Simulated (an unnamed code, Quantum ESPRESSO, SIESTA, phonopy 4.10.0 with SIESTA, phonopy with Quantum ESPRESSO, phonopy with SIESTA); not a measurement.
# K3SF (Pm-3m): what a setting does to phonons from forces, part 2 of 3

Which setting is enough for the force constants of K3SF (Pm-3m)?

Quantum ESPRESSO 7.5; DFT LDA, scalar-relativistic, plane waves, JTH PAW pseudopotentials (first level; the others are named where they enter).

So far, highest optical zone-centre mode (no LO-TO term) (cm⁻¹): step 5 (from forces to phonons, Quantum ESPRESSO LDA (own cell)) 270.

The structure was built from a prototype and need not be the compound's stable phase.

### Step 7. Force constants by phonopy, shift 0.02 Å

Level of this step: DFT LDA, numerical atomic orbitals (TZP), PseudoDojo norm-conserving pseudopotentials converted to PSML (phonopy 4.10.0 with SIESTA).

phonons.py reads:

```python
import numpy as np
import phonopy

ph = phonopy.load('phonopy_disp.yaml', produce_fc=False, is_nac=False)
f = np.load('forces.npy')
ph.forces = f - f.mean(axis=1, keepdims=True)
ph.produce_force_constants()
ph.symmetrize_force_constants()
ph.run_qpoints([[0, 0, 0]])
print('THz', np.round(ph.qpoints.frequencies[0], 3))
ph.set_irreps([0, 0, 0], degeneracy_tolerance=0.05)
ph.show_irreps()
```

Started as:

```bash
> python phonons.py
```

Log:

```text
THz [-3.226 -3.226 -3.226 -2.636 -2.636 -2.636 -0.    -0.     0.     3.197
  3.197  3.197  9.577  9.577  9.577]

-------------------------------
  Irreducible representations
-------------------------------
q-point: [0. 0. 0.]
Point group: m-3m
Point group at q-point: m-3m

Original rotation matrices:

     1         2         3         4         5         6
 --------  --------  --------  --------  --------  --------
  1  0  0  -1  0  0   0 -1  0   0  1  0  -1  0  0   1  0  0
  0  1  0   0 -1  0   1  0  0  -1  0  0   0 -1  0   0  1  0
  0  0  1   0  0 -1   0  0  1   0  0 -1   0  0  1   0  0 -1

     7         8         9        10        11        12
 --------  --------  --------  --------  --------  --------
[...]
13        14        15        16        17        18
 --------  --------  --------  --------  --------  --------
[...]
37        38        39        40        41        42
[...]
43        44        45        46        47        48
[...]
Transformation matrix:

 1.000  0.000  0.000
 0.000  1.000  0.000
[...]
C2        sgd       C3        S6        C4        S4
[...]
C3        S6        C2        sgd       C3        S6
[...]
C4        S4        C3        S6        C4        S4
[...]
C3        S6        C2        sgd       C3        S6
 --------  --------  --------  --------  --------  --------
[...]
C2        sgd       C3        S6        C4        S4
 --------  --------  --------  --------  --------  --------
[...]
0  0 -1   0  0  1   0  0 -1   0  0  1   0  0 -1   0  0  1
  0 -1  0   0  1  0  -1  0  0   1  0  0   0  1  0   0 -1  0

Character table:

  1 (  -3.226): T1u
    ( 3,   0.0) ( 3, 180.0) ( 1,   0.0) ( 1, 180.0) ( 1, 180.0) ( 1,   0.0)
    ( 1,   0.0) ( 1, 180.0) ( 1, 180.0) ( 1,   0.0) ( 1, 180.0) ( 1,   0.0)
    ( 1, 180.0) ( 1,   0.0) ( 1, 180.0) ( 1,   0.0) ( 0,   0.0) ( 0,   0.0)
[...]
4 (  -2.636): T2u
[...]
7 (  -0.000): T1u
[...]
10 (   3.197): T1u
[...]
13 (   9.577): T1u
[...]
( 0,   0.0) ( 0,   0.0) ( 1, 180.0) ( 1,   0.0) ( 0,   0.0) ( 0,   0.0)
    ( 1, 180.0) ( 1,   0.0) ( 0,   0.0) ( 0,   0.0) ( 1,   0.0) ( 1, 180.0)
```

The highest optical mode goes from 270 cm⁻¹ in the first run to 319 cm⁻¹ in the same cell.

### Step 8. The two compared: Quantum ESPRESSO LDA JTH PAW 50 (own cell) and SIESTA LDA TZP, shift 0.02 A

Both runs label their modes, so like is set beside like.

Worked out from the results:

| Property | Result |
| --- | --- |
| root-mean-square difference | 30.32 cm⁻¹ |
| largest difference | 49.47 cm⁻¹ |

Optical modes, paired by symmetry label. Frequencies side by side, by row:

```
q (reciprocal lattice)  mode  Quantum ESPRESSO LDA JTH PAW 50 (own cell) (cm⁻¹)  SIESTA LDA TZP, shift 0.02 A (cm⁻¹)
                 0 0 0     1                                             -108.8                               -107.6
                 0 0 0     2                                             -108.8                               -107.6
                 0 0 0     3                                             -108.8                               -107.6
                 0 0 0     4                                             -53.42                               -87.94
                 0 0 0     5                                             -53.42                               -87.94
                 0 0 0     6                                             -53.42                               -87.94
                 0 0 0    10                                              100.6                                106.7
                 0 0 0    11                                              100.6                                106.7
                 0 0 0    12                                              100.6                                106.7
                 0 0 0    13                                                270                                319.4
                 0 0 0    14                                                270                                319.4
                 0 0 0    15                                                270                                319.4
```

The largest difference on the solved modes is 49.5 cm⁻¹, 18 % of the first level's highest frequency, on a mode that goes from 270 to 319 cm⁻¹.

### Step 9. Forces on displaced atoms, shift 0.001 Å

forces.py reads:

```python
import os
import numpy as np
from ase.io import read, write
from ase.units import Rydberg
from ase.calculators.siesta import Siesta
from ase.calculators.siesta.parameters import Species
from glob import glob

def calculator(label):
    return Siesta(label='siesta', directory=label, command='mpirun -n 4 siesta < PREFIX.fdf > PREFIX.out', xc='PW92', basis_set='TZP',
                  energy_shift=0.002 * Rydberg, mesh_cutoff=800 * Rydberg, spin='non-polarized', pseudo_path=os.path.abspath('pseudo'), symlink_pseudos=True,
                  species=[Species(symbol=e, basis_set='TZP', pseudopotential=e + '.psml') for e in ['F', 'S', 'K']],
                  fdf_arguments={'kgrid.MonkhorstPack': ['4 0 0 0.0', '0 4 0 0.0', '0 0 4 0.0'], 'SCF.DM.Tolerance': 1e-6, 'MaxSCFIterations': 200, 'SCF.MustConverge': True,
                                 'ElectronicTemperature': '0.01 eV', 'SCF.Mixer.Weight': 0.2, 'SCF.Mixer.History': 8, 'Diag.ParallelOverK': True,
                                 'Grid.CellSampling': ['0.5 0.5 0.0', '0.5 0.0 0.5', '0.0 0.5 0.5']})

forces = []
for name in sorted(glob('POSCAR-*')):
    atoms = read(name, format='vasp')
    atoms.calc = calculator(name.replace('POSCAR', 'disp'))
    forces.append(atoms.get_forces())
    print(name, 'energy', round(atoms.get_potential_energy(), 6), 'eV  largest force', round(float(abs(forces[-1]).max()), 5), 'eV/A', flush=True)
np.save('forces.npy', np.array(forces))
```

POSCAR reads:

```
F  S  K 
 1.0000000000000000
     5.7706613999999963    0.0000000000000000    0.0000000000000000
     0.0000000000000000    5.7706613999999963    0.0000000000000000
     0.0000000000000000    0.0000000000000000    5.7706613999999963
 F   S   K  
   1   1   3
Direct
  0.0000000000000000  0.0000000000000000  0.0000000000000000
  0.5000000000000000  0.5000000000000000  0.5000000000000000
  0.5000000000000000  0.5000000000000000  0.0000000000000000
  0.5000000000000000  0.0000000000000000  0.5000000000000000
  0.0000000000000000  0.5000000000000000  0.5000000000000000
```

displace.py reads:

```python
import phonopy
from phonopy.interface.calculator import read_crystal_structure, write_supercells_with_displacements

cell, info = read_crystal_structure('POSCAR', interface_mode='vasp')
ph = phonopy.Phonopy(cell, supercell_matrix=[1, 1, 1], primitive_matrix='P')
ph.generate_displacements(distance=0.001)
write_supercells_with_displacements('vasp', ph.supercell, ph.supercells_with_displacements)
ph.save('phonopy_disp.yaml')
print(len(ph.supercells_with_displacements), 'displaced supercells of', len(ph.supercell), 'atoms')
```

Started as:

```bash
> python displace.py
> python forces.py
```

Log:

```text
POSCAR-001 energy -3414.681727 eV  largest force 0.00055 eV/A
POSCAR-002 energy -3414.681725 eV  largest force 0.0064 eV/A
POSCAR-003 energy -3414.681727 eV  largest force 0.00548 eV/A
```

The largest force components lie between 5.5e-4 and 0.0064 eV/Å; forces this small want a tight SCF.

### Step 10. From forces to phonons, shift 0.001 Å

phonons.py is that of step 7.

Started as:

```bash
> python phonons.py
```

Log:

```text
THz [-3.234 -3.234 -3.234 -2.65  -2.65  -2.65  -0.    -0.    -0.     3.207
  3.207  3.207  9.58   9.58   9.58 ]

-------------------------------
  Irreducible representations
-------------------------------
q-point: [0. 0. 0.]
Point group: m-3m
Point group at q-point: m-3m

Original rotation matrices:

     1         2         3         4         5         6
 --------  --------  --------  --------  --------  --------
  1  0  0  -1  0  0   0 -1  0   0  1  0  -1  0  0   1  0  0
  0  1  0   0 -1  0   1  0  0  -1  0  0   0 -1  0   0  1  0
  0  0  1   0  0 -1   0  0  1   0  0 -1   0  0  1   0  0 -1

     7         8         9        10        11        12
 --------  --------  --------  --------  --------  --------
[...]
13        14        15        16        17        18
 --------  --------  --------  --------  --------  --------
[...]
37        38        39        40        41        42
[...]
43        44        45        46        47        48
[...]
Transformation matrix:

 1.000  0.000  0.000
 0.000  1.000  0.000
[...]
C2        sgd       C3        S6        C4        S4
[...]
C3        S6        C2        sgd       C3        S6
[...]
C4        S4        C3        S6        C4        S4
[...]
C3        S6        C2        sgd       C3        S6
 --------  --------  --------  --------  --------  --------
[...]
C2        sgd       C3        S6        C4        S4
 --------  --------  --------  --------  --------  --------
[...]
0  0 -1   0  0  1   0  0 -1   0  0  1   0  0 -1   0  0  1
  0 -1  0   0  1  0  -1  0  0   1  0  0   0  1  0   0 -1  0

Character table:

  1 (  -3.234): T1u
    ( 3,   0.0) ( 3, 180.0) ( 1,   0.0) ( 1, 180.0) ( 1, 180.0) ( 1,   0.0)
    ( 1,   0.0) ( 1, 180.0) ( 1, 180.0) ( 1,   0.0) ( 1, 180.0) ( 1,   0.0)
    ( 1, 180.0) ( 1,   0.0) ( 1, 180.0) ( 1,   0.0) ( 0,   0.0) ( 0,   0.0)
[...]
4 (  -2.650): T2u
[...]
7 (  -0.000): T1u
[...]
10 (   3.207): T1u
[...]
13 (   9.580): T1u
[...]
( 0,   0.0) ( 0,   0.0) ( 1, 180.0) ( 1,   0.0) ( 0,   0.0) ( 0,   0.0)
    ( 1, 180.0) ( 1,   0.0) ( 0,   0.0) ( 0,   0.0) ( 1,   0.0) ( 1, 180.0)
```

The highest optical mode goes from 270 cm⁻¹ in the first run to 320 cm⁻¹ in the same cell.

### Step 11. Side by side: Quantum ESPRESSO LDA JTH PAW 50 (own cell) and SIESTA LDA TZP, shift 0.001 A

Numbers from this step:

```
root-mean-square difference : 30.51 cm⁻¹
largest difference          : 49.59 cm⁻¹
```

Optical modes, paired by symmetry label. Frequencies side by side, by row:

```csv
q (reciprocal lattice),mode,Quantum ESPRESSO LDA JTH PAW 50 (own cell) (cm⁻¹),"SIESTA LDA TZP, shift 0.001 A (cm⁻¹)"
0 0 0,1,-108.8,-107.9
0 0 0,2,-108.8,-107.9
0 0 0,3,-108.8,-107.9
0 0 0,4,-53.42,-88.38
0 0 0,5,-53.42,-88.38
0 0 0,6,-53.42,-88.38
0 0 0,10,100.6,107
0 0 0,11,100.6,107
0 0 0,12,100.6,107
0 0 0,13,270,319.6
0 0 0,14,270,319.6
0 0 0,15,270,319.6
```

The largest difference on the solved modes is 49.6 cm⁻¹, 18 % of the first level's highest frequency, on a mode that goes from 270 to 320 cm⁻¹.

### Step 12. Forces on displaced atoms, shift 0.005 Å

forces.py is that of step 9.

POSCAR is that of step 9.

Changes to displace.py since step 9:

```diff
@@ -5,3 +5,3 @@
 ph = phonopy.Phonopy(cell, supercell_matrix=[1, 1, 1], primitive_matrix='P')
-ph.generate_displacements(distance=0.001)
+ph.generate_displacements(distance=0.005)
 write_supercells_with_displacements('vasp', ph.supercell, ph.supercells_with_displacements)
```

Started as:

```bash
> python displace.py
> python forces.py
```

Log:

```text
POSCAR-001 energy -3414.681732 eV  largest force 0.00274 eV/A
POSCAR-002 energy -3414.681649 eV  largest force 0.03168 eV/A
POSCAR-003 energy -3414.681684 eV  largest force 0.02739 eV/A
```

The largest force components lie between 0.0027 and 0.032 eV/Å; forces this small want a tight SCF.

### Step 13. From forces to phonons, shift 0.005 Å

phonons.py is that of step 10.

Started as:

```bash
> python phonons.py
```

Log:

```text
THz [-3.244 -3.244 -3.244 -2.644 -2.644 -2.644 -0.    -0.     0.     3.179
  3.179  3.179  9.569  9.569  9.569]

-------------------------------
  Irreducible representations
-------------------------------
q-point: [0. 0. 0.]
Point group: m-3m
Point group at q-point: m-3m

Original rotation matrices:

     1         2         3         4         5         6
 --------  --------  --------  --------  --------  --------
  1  0  0  -1  0  0   0 -1  0   0  1  0  -1  0  0   1  0  0
  0  1  0   0 -1  0   1  0  0  -1  0  0   0 -1  0   0  1  0
  0  0  1   0  0 -1   0  0  1   0  0 -1   0  0  1   0  0 -1

     7         8         9        10        11        12
 --------  --------  --------  --------  --------  --------
[...]
13        14        15        16        17        18
 --------  --------  --------  --------  --------  --------
[...]
37        38        39        40        41        42
[...]
43        44        45        46        47        48
[...]
Transformation matrix:

 1.000  0.000  0.000
 0.000  1.000  0.000
[...]
C2        sgd       C3        S6        C4        S4
[...]
C3        S6        C2        sgd       C3        S6
[...]
C4        S4        C3        S6        C4        S4
[...]
C3        S6        C2        sgd       C3        S6
 --------  --------  --------  --------  --------  --------
[...]
C2        sgd       C3        S6        C4        S4
 --------  --------  --------  --------  --------  --------
[...]
0  0 -1   0  0  1   0  0 -1   0  0  1   0  0 -1   0  0  1
  0 -1  0   0  1  0  -1  0  0   1  0  0   0  1  0   0 -1  0

Character table:

  1 (  -3.244): T1u
    ( 3,   0.0) ( 3, 180.0) ( 1,   0.0) ( 1, 180.0) ( 1, 180.0) ( 1,   0.0)
    ( 1,   0.0) ( 1, 180.0) ( 1, 180.0) ( 1,   0.0) ( 1, 180.0) ( 1,   0.0)
    ( 1, 180.0) ( 1,   0.0) ( 1, 180.0) ( 1,   0.0) ( 0,   0.0) ( 0,   0.0)
[...]
4 (  -2.644): T2u
[...]
7 (  -0.000): T1u
[...]
10 (   3.179): T1u
[...]
13 (   9.569): T1u
[...]
( 0,   0.0) ( 0,   0.0) ( 1, 180.0) ( 1,   0.0) ( 0,   0.0) ( 0,   0.0)
    ( 1, 180.0) ( 1,   0.0) ( 0,   0.0) ( 0,   0.0) ( 1,   0.0) ( 1, 180.0)
```

The highest optical mode goes from 270 cm⁻¹ in the first run to 319 cm⁻¹ in the same cell.

### Step 14. The two compared: Quantum ESPRESSO LDA JTH PAW 50 (own cell) and SIESTA LDA TZP, shift 0.005 A

Worked out from the results:

| Item | Value |
| --- | --- |
| root-mean-square difference | 30.25 cm⁻¹ |
| largest difference | 49.21 cm⁻¹ |

Optical modes, paired by symmetry label. Frequencies side by side, by row:

| q (reciprocal lattice) | mode | Quantum ESPRESSO LDA JTH PAW 50 (own cell) (cm⁻¹) | SIESTA LDA TZP, shift 0.005 A (cm⁻¹) |
| --- | --- | --- | --- |
| 0 0 0 | 1 | -108.8 | -108.2 |
| 0 0 0 | 2 | -108.8 | -108.2 |
| 0 0 0 | 3 | -108.8 | -108.2 |
| 0 0 0 | 4 | -53.42 | -88.2 |
| 0 0 0 | 5 | -53.42 | -88.2 |
| 0 0 0 | 6 | -53.42 | -88.2 |
| 0 0 0 | 10 | 100.6 | 106 |
| 0 0 0 | 11 | 100.6 | 106 |
| 0 0 0 | 12 | 100.6 | 106 |
| 0 0 0 | 13 | 270 | 319.2 |
| 0 0 0 | 14 | 270 | 319.2 |
| 0 0 0 | 15 | 270 | 319.2 |

The largest difference on the solved modes is 49.2 cm⁻¹, 18 % of the first level's highest frequency, on a mode that goes from 270 to 319 cm⁻¹.

### Step 15. Forces on displaced atoms, shift 0.05 Å

forces.py is that of step 12.

POSCAR is that of step 12.

Changes to displace.py since step 12:

```diff
@@ -5,3 +5,3 @@
 ph = phonopy.Phonopy(cell, supercell_matrix=[1, 1, 1], primitive_matrix='P')
-ph.generate_displacements(distance=0.005)
+ph.generate_displacements(distance=0.05)
 write_supercells_with_displacements('vasp', ph.supercell, ph.supercells_with_displacements)
```

Started as:

```bash
> python displace.py
> python forces.py
```

Log:

```text
POSCAR-001 energy -3414.682196 eV  largest force 0.02646 eV/A
POSCAR-002 energy -3414.673729 eV  largest force 0.32117 eV/A
POSCAR-003 energy -3414.677257 eV  largest force 0.27424 eV/A
```

The largest force components lie between 0.026 and 0.32 eV/Å.

### Step 16. From forces to phonons, shift 0.05 Å

phonons.py is that of step 13.

Started as:

```bash
> python phonons.py
```

Log:

```text
THz [-3.157 -3.157 -3.157 -2.605 -2.605 -2.605 -0.    -0.     0.     3.219
  3.219  3.219  9.596  9.596  9.596]

-------------------------------
  Irreducible representations
-------------------------------
q-point: [0. 0. 0.]
Point group: m-3m
Point group at q-point: m-3m

Original rotation matrices:

     1         2         3         4         5         6
 --------  --------  --------  --------  --------  --------
  1  0  0  -1  0  0   0 -1  0   0  1  0  -1  0  0   1  0  0
  0  1  0   0 -1  0   1  0  0  -1  0  0   0 -1  0   0  1  0
  0  0  1   0  0 -1   0  0  1   0  0 -1   0  0  1   0  0 -1

     7         8         9        10        11        12
 --------  --------  --------  --------  --------  --------
[...]
13        14        15        16        17        18
 --------  --------  --------  --------  --------  --------
[...]
37        38        39        40        41        42
[...]
43        44        45        46        47        48
[...]
Transformation matrix:

 1.000  0.000  0.000
 0.000  1.000  0.000
[...]
C2        sgd       C3        S6        C4        S4
[...]
C3        S6        C2        sgd       C3        S6
[...]
C4        S4        C3        S6        C4        S4
[...]
C3        S6        C2        sgd       C3        S6
 --------  --------  --------  --------  --------  --------
[...]
C2        sgd       C3        S6        C4        S4
 --------  --------  --------  --------  --------  --------
[...]
0  0 -1   0  0  1   0  0 -1   0  0  1   0  0 -1   0  0  1
  0 -1  0   0  1  0  -1  0  0   1  0  0   0  1  0   0 -1  0

Character table:

  1 (  -3.157): T1u
    ( 3,   0.0) ( 3, 180.0) ( 1,   0.0) ( 1, 180.0) ( 1, 180.0) ( 1,   0.0)
    ( 1,   0.0) ( 1, 180.0) ( 1, 180.0) ( 1,   0.0) ( 1, 180.0) ( 1,   0.0)
    ( 1, 180.0) ( 1,   0.0) ( 1, 180.0) ( 1,   0.0) ( 0,   0.0) ( 0,   0.0)
[...]
4 (  -2.605): T2u
[...]
7 (  -0.000): T1u
[...]
10 (   3.219): T1u
[...]
13 (   9.596): T1u
[...]
( 0,   0.0) ( 0,   0.0) ( 1, 180.0) ( 1,   0.0) ( 0,   0.0) ( 0,   0.0)
    ( 1, 180.0) ( 1,   0.0) ( 0,   0.0) ( 0,   0.0) ( 1,   0.0) ( 1, 180.0)
```

The highest optical mode goes from 270 cm⁻¹ in the first run to 320 cm⁻¹ in the same cell.

### Step 17. The two compared: Quantum ESPRESSO LDA JTH PAW 50 (own cell) and SIESTA LDA TZP, shift 0.05 A

Numbers from this step:

```
root-mean-square difference : 30.38 cm⁻¹
largest difference          : 50.13 cm⁻¹
```

Optical modes, paired by symmetry label. Frequencies side by side, by row:

```csv
q (reciprocal lattice),mode,Quantum ESPRESSO LDA JTH PAW 50 (own cell) (cm⁻¹),"SIESTA LDA TZP, shift 0.05 A (cm⁻¹)"
0 0 0,1,-108.8,-105.3
0 0 0,2,-108.8,-105.3
0 0 0,3,-108.8,-105.3
0 0 0,4,-53.42,-86.88
0 0 0,5,-53.42,-86.88
0 0 0,6,-53.42,-86.88
0 0 0,10,100.6,107.4
0 0 0,11,100.6,107.4
0 0 0,12,100.6,107.4
0 0 0,13,270,320.1
0 0 0,14,270,320.1
0 0 0,15,270,320.1
```

The largest difference on the solved modes is 50.1 cm⁻¹, 19 % of the first level's highest frequency, on a mode that goes from 270 to 320 cm⁻¹.

### Step 18. Displaced cells, shift 0.1 Å

forces.py is that of step 15.

POSCAR is that of step 15.

Changes to displace.py since step 15:

```diff
@@ -5,3 +5,3 @@
 ph = phonopy.Phonopy(cell, supercell_matrix=[1, 1, 1], primitive_matrix='P')
-ph.generate_displacements(distance=0.05)
+ph.generate_displacements(distance=0.1)
 write_supercells_with_displacements('vasp', ph.supercell, ph.supercells_with_displacements)
```

Started as:

```bash
> python displace.py
> python forces.py
```

Log:

```text
POSCAR-001 energy -3414.683527 eV  largest force 0.05298 eV/A
POSCAR-002 energy -3414.649461 eV  largest force 0.6522 eV/A
POSCAR-003 energy -3414.663747 eV  largest force 0.55081 eV/A
```

The largest force components lie between 0.053 and 0.65 eV/Å.

(Part 2 of 3 ends here.)

[Host names and launcher messages were left out of these logs when they were recorded.]

[Logs are printed without paths, hosts, clocks, repeated set-up lines and the standing remarks that a program may print on its own settings, such as how far it seeks lower states.]

[Hosts, paths, dates, database ids (printed as entryN), source tags and the programs' standing remarks are cut or masked in the printed files.]
